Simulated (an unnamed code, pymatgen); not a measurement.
# LiAgBr₃: calculated diffraction lines

```
sample
1.0
    7.6601352700     0.0000000000     0.0000000000
    0.0000000000     7.3718346400     0.0000000000
   -0.2626352500     0.0000000000     5.3043706600
Ag Br Li
2 6 2
Direct
0.46855000 0.00000000 0.52371000
0.96855000 0.50000000 0.52371000
0.71284000 0.74589000 0.53286000
0.45984000 0.00000000 0.02535000
0.71284000 0.25411000 0.53286000
0.21284000 0.24589000 0.53286000
0.95984000 0.50000000 0.02535000
0.21284000 0.75411000 0.53286000
0.14632000 0.00000000 0.84843000
0.64632000 0.50000000 0.84843000
```

The structure is made up (other elements in a known structure type) and was relaxed with DFT (PBEsol) in that symmetry; it need not be stable.

Give the powder pattern for neutrons of λ = 1.5402 Å, 2θ from 1° to 40° (lines of intensity 2 or more; isotropic B of 0.35 Å² (Ag), 0.35 Å² (Br) and 0.6 Å² (Li)).

```tsv
2θ (°)	d (Å)	I	hkl
16.682	5.3085	95.4	110
16.696	5.3044	47.8	001
28.046	3.1782	24.9	2 0 -1
29.424	3.0324	16.4	201
29.478	3.0269	32.5	021
33.732	2.6543	100.0	220
33.760	2.6522	49.8	002
37.269	2.4101	12.9	310
37.319	2.4070	12.8	2 2 -1
37.338	2.4058	12.8	1 1 -2
38.399	2.3417	19.4	221
38.417	2.3407	19.6	112
38.436	2.3396	19.5	130
```

The strongest lines are 220 at 33.73°, 110 at 16.68° and 002 at 33.76°. These are simulated lines (pymatgen; kinematic powder neutron diffraction, constant wavelength, bound coherent scattering lengths of natural elements, Lorentz factor 1/(sin² θ cos θ), nuclear scattering alone).

Intensity goes as |F|² × multiplicity × Lorentz factor, with F = Σ b exp(−B s²) × Σ exp 2πi(hx + ky + lz) over the elements, s = sin θ/λ (b in fm):

| hkl | s (Å⁻¹) | Ag: b·T × phase sum | Br: b·T × phase sum | Li: b·T × phase sum | abs F | m | L | I |
| --- | --- | --- | --- | --- | --- | --- | --- | --- |
| 220 | 0.188 | 5.85 × (1.85-0.77i) | 6.71 × (5.32-2.77i) | -1.86 × (-0.53+1.93i) | 54.4 | 4 | 12.4 | 100.0 |
| 2 0 -1 | 0.157 | 5.87 × (-1.71+1.04i) | 6.74 × (4.70-3.73i) | -1.87 × (-1.88+0.69i) | 32.3 | 2 | 17.6 | 24.9 |
| 310 | 0.207 | 5.83 × (-1.66+1.12i) | 6.69 × (-1.52+1.29i) | -1.85 × (-1.85+0.75i) | 21.4 | 4 | 10.3 | 12.9 |

For 220, |F| is 98 % of what all atoms in phase would give; for 310 it is 39 %.

Run times and hardware (LiAgBr3), all on 4 threads of Arm Neoverse V1, shared host:

| program | run | level | atoms | k-mesh | cutoff | wall time |
| --- | --- | --- | --- | --- | --- | --- |
| pymatgen | neutron powder pattern | – | – | – | – | 1.7 s |
| unnamed code | cell relaxation | PBEsol | 5 | 5×5×5 | 420 eV | 42 s |

[Logs are printed without paths, hosts, clocks, repeated set-up lines and the standing remarks that a program may print on its own settings, such as how far it seeks lower states.]

[A formula made up here can match a known compound.]
